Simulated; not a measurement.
# CH on Ti(0001), ontop start, 2x2 cell: work function, bands and core levels, part 3 of 5

Aim: how the adsorbate changes the work function, the valence spectrum and the core levels in CH on Ti(0001), ontop start, 2x2 cell.

DFT, PBE, plane-wave PAW, default files, scalar-relativistic.

So far, work function, upper face (eV): step 2 (the clean face) 4.41; step 3 (relaxing the atoms) 3.99.

### Step 4. Layer-resolved bands, DOS and potential

The main run: bands along the zone's path, each state's share in the top and middle regions, the DOS and the planar potential. The cell holds 4 small cells, so the bands are unfolded.

Input file input.yaml:

```yaml
crystal:
  lattice:
    - [5.88, 0.0, 0.0]
    - [2.94, 5.0922293743, 0.0]
    - [0.0, 0.0, 25.025]
  atoms:
    - { symbol: H, position: [0.3304560926, -0.1617547721, 0.6726428226] }
    - { symbol: C, position: [0.3314897665, -0.1632470497, 0.6284001914] }
    - { symbol: Ti, position: [0.0074788784, -0.0023993872, 0.5779275837] }
    - { symbol: Ti, position: [0.4945583322, -0.0025070519, 0.5779702476] }
    - { symbol: Ti, position: [-0.0008147121, 0.5012747155, 0.5754342432] }
    - { symbol: Ti, position: [0.4939902395, 0.5117046749, 0.5781315483] }
    - { symbol: Ti, position: [0.8315366113, 0.3348600718, 0.488972293] }
    - { symbol: Ti, position: [0.3328020107, 0.3347560331, 0.489008127] }
    - { symbol: Ti, position: [0.8321413512, 0.8348560809, 0.4889536583] }
    - { symbol: Ti, position: [0.3320523632, 0.8350575068, 0.4870362384] }
    - { symbol: Ti, position: [0.0, 0.0, 0.392607393] }
    - { symbol: Ti, position: [0.5, 0.0, 0.392607393] }
    - { symbol: Ti, position: [0.0, 0.5, 0.392607393] }
    - { symbol: Ti, position: [0.5, 0.5, 0.392607393] }
    - { symbol: Ti, position: [0.833333333, 0.333333333, 0.2997003] }
    - { symbol: Ti, position: [0.333333333, 0.333333333, 0.2997003] }
    - { symbol: Ti, position: [0.833333333, 0.833333333, 0.2997003] }
    - { symbol: Ti, position: [0.333333333, 0.833333333, 0.2997003] }
kpoints:
  mp_grid: { grid: [6, 6, 1] }
scf:
  occupations: { method: fermi_dirac, width: 0.05 }
  n_extra_bands: 20
hamiltonian:
  xc: pbe
  pseudopotentials: { kind: paw }
output:
  forces: true
  write_potential: true
  volumetric_format: []
  efg: { contact_densities: true }
  dos:
    projected:
      site_lists:
        adsorbate: [0, 1]
        layer_1: [2, 3, 4, 5]
        layer_2: [6, 7, 8, 9]
        layer_3: [10, 11, 12, 13]
        other_layers: [14, 15, 16, 17]
    de: 0.05
    e_range: [-30, 12]
    method: { smearing: { sigma: 0.15, scheme: gaussian } }
  eigenstates:
    kpoints:
      - [0.33333333, -0.33333333, 0.0]
      - [0.25, -0.375, 0.0]
      - [0.16666667, -0.41666667, 0.0]
      - [0.08333333, -0.45833333, 0.0]
      - [0.0, 0.5, 0.0]
      - [-0.08333333, 0.45833333, 0.0]
      # [... 29 more points ...]
      - [0.25, 0.5, 0.0]
      - [0.29166667, -0.41666667, 0.0]
    e_range: [-8.0, 4.0]
    unfold:
      supercell_matrix: [[2, 0, 0], [0, 2, 0], [0, 0, 1]]
      layers:
        axis: 3
        edges: [0.13986, 0.382617, 0.416794, 0.555549, 0.603265, 0.832482]
efield:
  axis: 3
  dipole_correction: true
```

Command:

```bash
> dft run input.yaml --threads 8 --pin off --max-ram 20480MiB --backend cpu --events-out ev --progress --plain --runs-dir out
```

Numbers of over 12 decimals in the logs are rounded to 6 here.

Log:

```text
[...]
Crystal: 18 atoms, lattice volume = 749.306 Å³
Basis set: ecut = 420 eV, 14567 PW (Γ), exchange–correlation on 80×80×360 points (8 copies of the dense FFT grid, shifted against one another)
Bands: 119, of which v1, the nominal top of the filled ones, is band 99 counted from 1 (98 counted from 0)
Symmetry: 1 space group operations
[...]
k-points: 20 of 36 (time reversal used)
[...]
SCF iter   1: F=—  HF=-40254.885090 eV  |F-HF|=—  |Δ(HF+E_count)|=         —  Δρ=6.36e-3  dr2=1.74e0  ethr=1.77e-3  p=0.039 e·Å  D=9.37e-3 V/Å  ΔV_dip=-0.23 eV  dr2_dipole=3.63e-1  V_vac-E_F(+/−)=3.88/4.12 eV  ⟨swp⟩=9.2  Hψ=11202  notcnv=0
[...]
SCF iter  10: F=-40254.848653 eV  HF=-40254.848653 eV  |F-HF|=2.64e-8  |Δ(HF+E_count)|=   1.28e-7  Δρ=1.12e-6  dr2=1.25e-8  ethr=5.08e-11  p=0.075 e·Å  D=1.81e-2 V/Å  ΔV_dip=-0.45 eV  dr2_dipole=2.22e-10  V_vac-E_F(+/−)=3.99/4.44 eV  ⟨swp⟩=19.1  Hψ=17289  notcnv=0
SCF 1 converged in 10 iterations: F = -40254.848653 eV  dr2 = 1.25e-8
[...]
efield: sawtooth ramp at fractional position 0.9362 (kept from the solve that this one continues, or follows in the run), width 0.1000; the density the first Hamiltonian is built on has a dipole p = 0.075 e·Å; the dipole correction subtracts the counter field D = 1.81e-2 V/Å, which shifts the + side's vacuum level by -0.45 eV against the − side's; the planar-averaged density in the ramp window peaks in size at 6.8e-6 e/Å³
SCF converged after 10 iterations
Free energy (F): -40254.848653 eV
[...]
Internal energy: -40254.618522 eV  (E = F + TS)
E sigma→0 (E₀):  -40254.733587 eV
Entropy (-TS):   -0.230131 eV (-12.785 meV/atom)
Fermi energy:    2.583568 eV
Dipole field:    D = 0.018110 V/Å  (p = 0.074991 e·Å, saw-weighted, corrected)
Work function:   Φ+ = 3.9862 eV   Φ− = 4.4393 eV
[...]
--- Forces (eV/Å), atoms counted from 1 ---
  atom   1  H      0.00060559    -0.00584675    -0.00413201
  atom   2  C     -0.00548326    -0.00109161     0.01793086
  atom   3  Ti     0.00452614    -0.00642571     0.00108146
  atom   4  Ti    -0.00038947    -0.00254277    -0.00467755
  atom   5  Ti    -0.00214704     0.00422205     0.00979503
  atom   6  Ti    -0.00166100    -0.00336790    -0.00863756
  atom   7  Ti     0.00216723    -0.00123514     0.00300993
  atom   8  Ti     0.00343579    -0.00028869    -0.00031569
  atom   9  Ti     0.00200371     0.00182316    -0.00057886
  atom  10  Ti     0.00165239    -0.00369898    -0.00587945
  atom  11  Ti    -0.05215271     0.03229753    -0.59299206
  atom  12  Ti     0.05072075     0.03205235    -0.59094855
  atom  13  Ti    -0.00041705     0.00029291    -0.58026969
  atom  14  Ti    -0.00127992    -0.05114197    -0.58735666
  atom  15  Ti    -0.00118003     0.00073160     0.58404877
  atom  16  Ti     0.00045162     0.00069416     0.58446201
  atom  17  Ti    -0.00044062     0.00252595     0.58495574
  atom  18  Ti    -0.00040535     0.00099154     0.59051560
  max |Σ_I F_I| component: 1.13e-5 eV/Å
--- PAW observables at the nuclei: V_zz in 10²¹ V/m², potentials from the cell's mean, atoms counted from 1 ---
  atom   1  H  V_zz =    +2.800021   η = 0.0004   by run symmetry: allowed
            electrostatic potential = -36.334943 V   contact ρ = 3.078710 e/Å³
  atom   2  C  V_zz =    -0.933669   η = 0.0523   by run symmetry: allowed
            electrostatic potential = -409.751689 V   contact ρ = 869.296203 e/Å³
  atom   3  Ti V_zz =    -9.067564   η = 0.5752   by run symmetry: allowed
            electrostatic potential = -2520.153689 V   contact ρ = 56791.331122 e/Å³
  atom   4  Ti V_zz =    -9.087256   η = 0.5745   by run symmetry: allowed
            electrostatic potential = -2520.154967 V   contact ρ = 56791.334846 e/Å³
  atom   5  Ti V_zz =    +7.172706   η = 0.0049   by run symmetry: allowed
            electrostatic potential = -2519.857502 V   contact ρ = 56792.065442 e/Å³
  atom   6  Ti V_zz =    -9.082539   η = 0.5683   by run symmetry: allowed
            electrostatic potential = -2520.146876 V   contact ρ = 56791.300521 e/Å³
  atom   7  Ti V_zz =    +2.546697   η = 0.1184   by run symmetry: allowed
            electrostatic potential = -2520.226309 V   contact ρ = 56791.845177 e/Å³
  atom   8  Ti V_zz =    +2.550440   η = 0.1183   by run symmetry: allowed
            electrostatic potential = -2520.226011 V   contact ρ = 56791.843347 e/Å³
  atom   9  Ti V_zz =    +2.554773   η = 0.1404   by run symmetry: allowed
            electrostatic potential = -2520.227735 V   contact ρ = 56791.850256 e/Å³
  atom  10  Ti V_zz =    +1.621409   η = 0.0043   by run symmetry: allowed
            electrostatic potential = -2520.293234 V   contact ρ = 56791.647128 e/Å³
  atom  11  Ti V_zz =    +1.384750   η = 0.2348   by run symmetry: allowed
            electrostatic potential = -2520.163625 V   contact ρ = 56791.329326 e/Å³
  atom  12  Ti V_zz =    +1.383898   η = 0.2379   by run symmetry: allowed
            electrostatic potential = -2520.163331 V   contact ρ = 56791.328251 e/Å³
  atom  13  Ti V_zz =    +1.571822   η = 0.0039   by run symmetry: allowed
            electrostatic potential = -2520.131686 V   contact ρ = 56791.212805 e/Å³
  atom  14  Ti V_zz =    +1.368179   η = 0.2452   by run symmetry: allowed
            electrostatic potential = -2520.164154 V   contact ρ = 56791.328978 e/Å³
  atom  15  Ti V_zz =    +2.423756   η = 0.0064   by run symmetry: allowed
            electrostatic potential = -2519.816705 V   contact ρ = 56791.881305 e/Å³
  atom  16  Ti V_zz =    +2.421780   η = 0.0069   by run symmetry: allowed
            electrostatic potential = -2519.816752 V   contact ρ = 56791.881216 e/Å³
  atom  17  Ti V_zz =    +2.424162   η = 0.0057   by run symmetry: allowed
            electrostatic potential = -2519.816735 V   contact ρ = 56791.880526 e/Å³
  atom  18  Ti V_zz =    +2.454679   η = 0.0030   by run symmetry: allowed
            electrostatic potential = -2519.812629 V   contact ρ = 56791.930964 e/Å³
--- Band table (eV; the first three rows and the last of 20) ---
  k-point 0: bands = [... 95 lower, 2.7678, 2.7757, 2.8354, 3.0185, 3.1459, 3.1504, 3.2653, 3.2668, ... 16 higher]
  k-point 1: bands = [... 95 lower, 2.7283, 2.7348, 2.7598, 2.9164, 3.0049, 3.0379, 3.0514, 3.1242, ... 16 higher]
  k-point 2: bands = [... 95 lower, 2.5088, 2.5526, 2.5632, 2.6127, 2.7232, 2.7476, 2.7645, 2.8024, ... 16 higher]
  k-point 19: bands = [... 95 lower, 2.1832, 2.2767, 2.3011, 2.4376, 2.5107, 2.5730, 2.6373, 2.6846, ... 16 higher]
```

It took 2.3 min on 8 threads of Arm Neoverse V1, shared host; peak memory 5.5 GiB.

This step gave:

```yaml
fermi_energy: 2.584 eV
share_of_occupied_states_in_no_projected_shell: 0.0309 of the occupied states in the window
dos_at_the_fermi_level: 28.03 states/eV/cell
```

A(k,E), total over k along the path and E. Zero: Fermi level.

Ten even steps from '0' (0.0 eV⁻¹) to '9' (11.1 eV⁻¹), each cell a mean:
```
111222223479998543334433332111
223333333456666533332222233332
544322223433233343222111123445
223333333211111233221110111222
333344421000000012232222222333
643332210000000000122222222346
344221110000000001122222223443
112211111000000011111222233211
000111111110000111111223221000
000011001111111110011211110000
000001100011111100111000000000
000000110000000001010000000000
000000000100000010100000000000
000000000001111001000000000000
000000001000000010000000000000
000000000111111110000000000000
000000000011001100000000000000
000000000000100000000000000000
000000000000000000000000000000
000000000000000000000000000000
000000000000000000000000000000
000000000000000000000000000000
```
Columns: k along the path (Å⁻¹) from 0 to 3.37; rows upwards: E (eV) from -7.7 to 0.981.

A(k,E), top over k along the path and E. Zero: Fermi level.

Ten even steps from '_' (0.002 eV⁻¹) to '@' (0.588 eV⁻¹), each cell a mean:
```
::::::::::::--------++%%@@@@**====------------------::::::::
::::--------------==##########**==----------::::::------::::
--------::::::::==++==--------====------::..........::------
----::::::::------::..........::----::::..............::----
::::::::::::--::....................::::::::::::::::::::::::
----::::::::::........................::------------::::----
==------::::::::..................::::--------------------==
::--------::::..::....______......::::::::::....::::::----::
----==++======--::::..........::::::----::::::::::--====----
..::::::----..::::::::------::::::::::::--==++++++++--::::..
......__....::....::::........::......::::::................
__________........________________......____________________
________________....____________........____________________
______________________........______________......__________
::........::::::......________............__________......::
::::::::::::::----::::::::::::::------::..::..........::::::
__________________..............________....______....______
________________________..__________________________________
____________________________________________________________
____________________________________________________________
____________________________________________________________
____________________________________________________________
```
Columns: k along the path (Å⁻¹) from 0 to 3.37; rows upwards: E (eV) from -7.7 to 0.981.

A(k,E), middle over k along the path and E. Zero: Fermi level.

Values in eV⁻¹, 12 rows by 16 columns, each cell a mean:
```
0.37 0.51 0.89 1.04 1.20 2.00 2.77 2.52 1.60 1.27 1.46 1.29 1.04 1.02 0.57 0.37
1.11 1.15 0.93 0.84 1.08 1.06 0.78 0.87 1.14 0.89 0.57 0.40 0.38 0.58 1.11 1.10
1.56 1.34 1.32 1.13 0.69 0.25 0.15 0.17 0.41 0.86 0.99 0.95 0.98 1.06 1.24 1.55
1.98 1.58 0.94 0.75 0.37 0.13 0.10 0.11 0.18 0.52 0.80 0.86 0.81 0.91 1.56 1.98
0.27 0.65 0.70 0.40 0.42 0.36 0.19 0.26 0.42 0.41 0.53 0.92 1.22 1.22 0.70 0.27
0.07 0.10 0.50 0.40 0.27 0.32 0.42 0.38 0.29 0.31 0.55 0.62 0.39 0.25 0.11 0.07
0.03 0.04 0.11 0.48 0.34 0.20 0.16 0.16 0.28 0.38 0.42 0.08 0.06 0.05 0.04 0.03
0.02 0.02 0.03 0.18 0.40 0.31 0.37 0.36 0.30 0.42 0.07 0.03 0.03 0.03 0.02 0.02
0.01 0.01 0.02 0.05 0.28 0.40 0.21 0.26 0.44 0.13 0.03 0.02 0.02 0.02 0.01 0.01
0.01 0.01 0.01 0.02 0.04 0.26 0.49 0.43 0.12 0.02 0.01 0.01 0.01 0.01 0.01 0.01
0.01 0.01 0.01 0.01 0.01 0.03 0.05 0.04 0.02 0.01 0.01 0.01 0.01 0.01 0.01 0.01
0.00 0.01 0.01 0.01 0.01 0.01 0.02 0.01 0.01 0.01 0.01 0.01 0.01 0.01 0.01 0.00
```
Columns: k along the path (Å⁻¹) from 0 to 3.37; rows upwards: E (eV) from -7.7 to 0.981.

A(k,E), bottom over k along the path and E. Zero: Fermi level.

Ten even steps from '_' (0.00 eV⁻¹) to '@' (3.55 eV⁻¹), each cell a mean:
```
____..::--::....::--##@@@@@@%%++--::::--====------====....__
======--::::----==++**********++==--------::::::::--++**++==
%%##**==::::::--====++======++==========--::::::::----++##%%
----==++++========--::::::::::--====--::....______....::----
========****==--::..____________..::----::::......::::----==
++==--::::::::..____________________..::----::::::------==++
------::........____________________....::::::::::----==----
____..::::........________________......::::------==--..____
______..............__________..........::::--::::..________
__________....__....__________....__........________________
____________....____............____......__________________
______________....________________....______________________
________________....__________....__________________________
____________________............__..________________________
__________________..____________..__________________________
____________________............____________________________
____________________________________________________________
____________________________________________________________
____________________________________________________________
____________________________________________________________
____________________________________________________________
____________________________________________________________
```
Columns: k along the path (Å⁻¹) from 0 to 3.37; rows upwards: E (eV) from -7.7 to 0.981.

Peaks of A(k,E) at the labelled points: for each region the eleven nearest the zero at most, each over 6 % of that point's highest, less those above the energy where the solved bands run out; weight and spread sum the levels within three half widths or 0.3 eV, so near peaks share levels. Peaks of the spectral function, the first 40 of 84 rows:

| point | weight on | E (eV) | A (1/eV) | weight near the peak | rms spread of levels (eV) |
| --- | --- | --- | --- | --- | --- |
| K | total | -2.34 | 0.818 | 0.234 | 0.043 |
| K | total | -1.26 | 9.064 | 6.006 | 0.212 |
| K | total | -0.76 | 4.843 | 3.043 | 0.225 |
| K | total | 0.06 | 6.521 | 4.608 | 0.167 |
| K | top | -4.96 | 0.287 | 0.133 | 0 |
| K | top | -3.8 | 0.049 | 0.017 | 0.064 |
| K | top | -3.18 | 0.114 | 0.054 | 0.127 |
| K | top | -2.36 | 0.302 | 0.14 | 0.044 |
| K | top | -1.7 | 0.258 | 0.23 | 0.217 |
| K | top | -1.3 | 0.293 | 0.194 | 0.193 |
| K | top | -0.82 | 0.161 | 0.092 | 0.261 |
| K | top | -0.22 | 0.315 | 0.188 | 0.164 |
| K | top | 0.7 | 0.199 | 0.135 | 0.166 |
| K | middle | -1.24 | 3.93 | 2.807 | 0.241 |
| K | middle | -0.84 | 1.885 | 2.327 | 0.221 |
| K | middle | -0.04 | 1.576 | 0.939 | 0.145 |
| K | bottom | -1.26 | 2.432 | 1.471 | 0.146 |
| K | bottom | -0.74 | 1.785 | 0.7 | 0.047 |
| K | bottom | 0.1 | 3.724 | 2.529 | 0.13 |
| Γ | total | -5.82 | 2.065 | 0.913 | 0 |
| Γ | total | -5.24 | 1.632 | 0.674 | 0 |
| Γ | total | -4.4 | 1.754 | 0.762 | 0 |
| Γ | total | -3.34 | 1.938 | 0.817 | 0 |
| Γ | total | -2.74 | 2.194 | 0.97 | 0.039 |
| Γ | total | -0.14 | 3.077 | 2.035 | 0.185 |
| Γ | total | 0.74 | 13.48 | 10.34 | 0.198 |
| Γ | top | -5.82 | 0.105 | 0.041 | 0 |
| Γ | top | -5.24 | 0.236 | 0.106 | 0 |
| Γ | top | -4.4 | 0.097 | 0.039 | 0 |
| Γ | top | -3.32 | 0.108 | 0.04 | 0 |
| Γ | top | -2.76 | 0.267 | 0.124 | 0.046 |
| Γ | top | -1.64 | 0.094 | 0.055 | 0.18 |
| Γ | top | -1.38 | 0.103 | 0.111 | 0.26 |
| Γ | top | -1.04 | 0.144 | 0.101 | 0.234 |
| Γ | top | 0.2 | 0.355 | 0.175 | 0.18 |
| Γ | top | 0.7 | 0.818 | 0.516 | 0.169 |
| Γ | middle | -5.82 | 1.039 | 0.479 | 0 |
| Γ | middle | -5.24 | 0.265 | 0.081 | 0 |
| Γ | middle | -4.4 | 0.731 | 0.328 | 0 |
| Γ | middle | -3.34 | 0.423 | 0.166 | 0 |

The DOS has structure finer than the step of the table below, so its rows give means over 0.5 eV, whole bins alone (the curve runs from -12.7 to 0.725 eV). Peaks (eV: height): total -10.78: 6.58, -0.78: 30.6; Ti 3d -0.78: 27.0; Ti 4s -3.67: 3.62, -2.98: 5.16, -2.58: 4.76, -2.17: 4.54; Ti 4p* -0.68: 1.69, 0.12: 2.21; C 2p -5.08: 2.00, -2.58: 1.90, -1.38: 1.07.

* holds the states left over by the projection beside any projected weight of its own. Table of DOS by E, zero at the Fermi level; means over each step; values in states/eV/cell:

| E (eV) | total | Ti 3d | Ti 4s | Ti 4p* | C 2p | C 2s | H 1s |
| --- | --- | --- | --- | --- | --- | --- | --- |
| -11.5 | 5.1e-5 | 0 | 0 | 0 | 0 | 3.0e-5 | 1.1e-5 |
| -11.0 | 1.70 | 0.109 | 0.150 | 0.0356 | 0.0378 | 0.991 | 0.379 |
| -10.5 | 2.30 | 0.148 | 0.202 | 0.0482 | 0.0511 | 1.34 | 0.512 |
| -10.0 | 1.2e-4 | 0 | 1.1e-5 | 2.6e-6 | 2.7e-6 | 7.1e-5 | 2.7e-5 |
| -9.5 | 0 | 0 | 0 | 0 | 0 | 0 | 0 |
| -9.0 | 0 | 0 | 0 | 0 | 0 | 0 | 0 |
| -8.5 | 0 | 0 | 0 | 0 | 0 | 0 | 0 |
| -8.0 | 0 | 0 | 0 | 0 | 0 | 0 | 0 |
| -7.5 | 0 | 0 | 0 | 0 | 0 | 0 | 0 |
| -7.0 | 0 | 0 | 0 | 0 | 0 | 0 | 0 |
| -6.5 | 3.9e-5 | 0 | 3.4e-5 | 0 | 3.3e-6 | 0 | 0 |
| -6.0 | 0.239 | 0.00446 | 0.198 | 0.00262 | 0.0243 | 2.2e-5 | 0.00981 |
| -5.5 | 1.64 | 0.0845 | 1.07 | 0.0268 | 0.344 | 0.00524 | 0.117 |
| -5.0 | 3.95 | 0.420 | 1.59 | 0.0860 | 1.39 | 0.0564 | 0.414 |
| -4.5 | 2.34 | 0.206 | 1.80 | 0.0592 | 0.202 | 0.0262 | 0.0464 |
| -4.0 | 3.09 | 0.349 | 2.43 | 0.0870 | 0.169 | 0.0300 | 0.0210 |
| -3.5 | 3.99 | 0.709 | 2.96 | 0.114 | 0.177 | 0.0189 | 0.00628 |
| -3.0 | 7.95 | 2.64 | 4.34 | 0.202 | 0.737 | 0.0200 | 0.00411 |
| -2.5 | 13.2 | 7.07 | 4.32 | 0.289 | 1.51 | 0.0145 | 0.00350 |
| -2.0 | 17.7 | 12.9 | 3.45 | 0.476 | 0.784 | 0.0143 | 0.00359 |
| -1.5 | 20.0 | 16.4 | 1.98 | 0.702 | 0.860 | 0.0457 | 0.0188 |
| -1.0 | 24.7 | 21.7 | 1.32 | 1.16 | 0.400 | 0.0214 | 0.0287 |
| -0.5 | 23.8 | 20.6 | 1.61 | 1.37 | 0.216 | 0.0215 | 0.0276 |
| 0.0 | 27.5 | 23.8 | 1.75 | 1.78 | 0.115 | 0.00879 | 0.0153 |

(Continued in part 4 of 5.)

[Logs are printed without paths, hosts, clocks, repeated set-up lines and the standing remarks that a program may print on its own settings, such as how far it seeks lower states.]

[Hosts, paths, dates, database ids (printed as entryN), source tags and the programs' standing remarks are cut or masked in the printed files.]

[Maps of the electrostatic potential energy from the program leave out the sawtooth potential of an applied field or a dipole correction, so their vacuum need not be flat; work functions include it.]
